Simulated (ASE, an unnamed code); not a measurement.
# Settings and their price: Al(100) slab with OH (106 atoms)

The cell holds 106 atoms: 96 Al, 5 O and 5 H. Cell: a = 11.455 Å, b = 11.455 Å, c = 24.527 Å, α = 90.0°, β = 90.0°, γ = 90.0°. It derives from Al (fcc). Fcc Al (a = 4.05 Å), (100) slab of 6 repeat layers, 4 x 4 surface cells, 12 Å of vacuum; 5 OH on bridge sites; displaced by a Gaussian of 0.03 Å. Regions: slab, 96 atoms (96 Al); OH adsorbates, 10 atoms (5 O and 5 H). Vacuum lies along c.

Geometry: as built.

Reference run: Kohn-Sham DFT, PBE+D3(BJ), PAW (set soft_2), plane waves (unnamed code), cutoff 420 eV, k-mesh 2×2×1, methfessel-paxton smearing of 0.15 eV.

| Item | Value |
| --- | --- |
| r.m.s. force component | 0.4035 eV/Å |
| spacing of highest filled and lowest empty level | 0.0141 eV |
| SCF cycles | 10 |
| time | 84 s on 4 threads of Intel Xeon Platinum 8559C (Emerald Rapids), shared host |

Q: Estimate how much each variant changes the results, and its time and memory.
- isolated slab (cell lengthened by the program)
- support functions low
- cutoff 300 eV
- cutoff 600 eV
- support functions medium
- accuracy high
- functional LDA (no dispersion)
- functional r2SCAN+D3(BJ) (500 eV)
- scf.initial_density.chi_scale = 0.3

Each row is set against the plane-wave reference (Kohn-Sham DFT, PBE+D3(BJ), PAW (set soft_2), plane waves; r.m.s. force component 0.403 eV/Å). Energies are set beside the reference only for runs with its functional, potentials and electron count. Times are for 4 threads of Intel Xeon Platinum 8559C (Emerald Rapids), shared host. The reference's time includes the DOS and grids, which some other runs skip.

```tsv
run	Δ force, r.m.s. (meV/Å)	share of r.m.s. force (%)	Δ energy (meV/atom)	cycles	time	host memory (GiB)
reference	-	-	-	10	84 s	10
isolated slab (cell lengthened by the program)	5.67	1.41	0.832	10	3.2 min	12
support functions low	5.07	1.26	-1.19	13	1.7 min	6.0
cutoff 300 eV	17.5	4.35	45.8	10	46 s	10
cutoff 600 eV	3.20	0.792	-0.909	10	2.2 min	11
support functions medium	4.95	1.23	-1.19	15	1.9 min	6.2
accuracy high	0.003	7.0e-4	0	10	80 s	10
functional LDA (no dispersion)	101	25.1	-	10	78 s	10.0
functional r2SCAN+D3(BJ) (500 eV)	79.0	19.6	-	9	2.6 min	12
scf.initial_density.chi_scale = 0.3	0.009	0.0023	0	23	5 min	10
```

Among the changes of functional, dispersion, potentials or spin set against this reference, functional LDA (no dispersion) moves the forces most, by 101 meV/Å r.m.s. (25 %). Among numerical settings the force difference runs from 0.003 meV/Å (accuracy high) to 18 meV/Å (cutoff 300 eV). At 106 atoms the fastest of the runs at a preset level, support functions low, takes roughly 1.2 times the time of plane waves (whose run also made extra analyses, so the like-for-like ratio is larger), in 13 SCF cycles against 10. Differences between support functions and plane waves include what basis error the plane-wave run still has. The slab bears a dipole and has periodic images along its normal, so a spurious field crosses the vacuum. The electron count is odd and the run has no spin polarisation.

[Logs are printed without paths, hosts, clocks, repeated set-up lines and the standing remarks that a program may print on its own settings, such as how far it seeks lower states.]

[Hosts, paths, dates, database ids (printed as entryN), source tags and the programs' standing remarks are cut or masked in the printed files.]
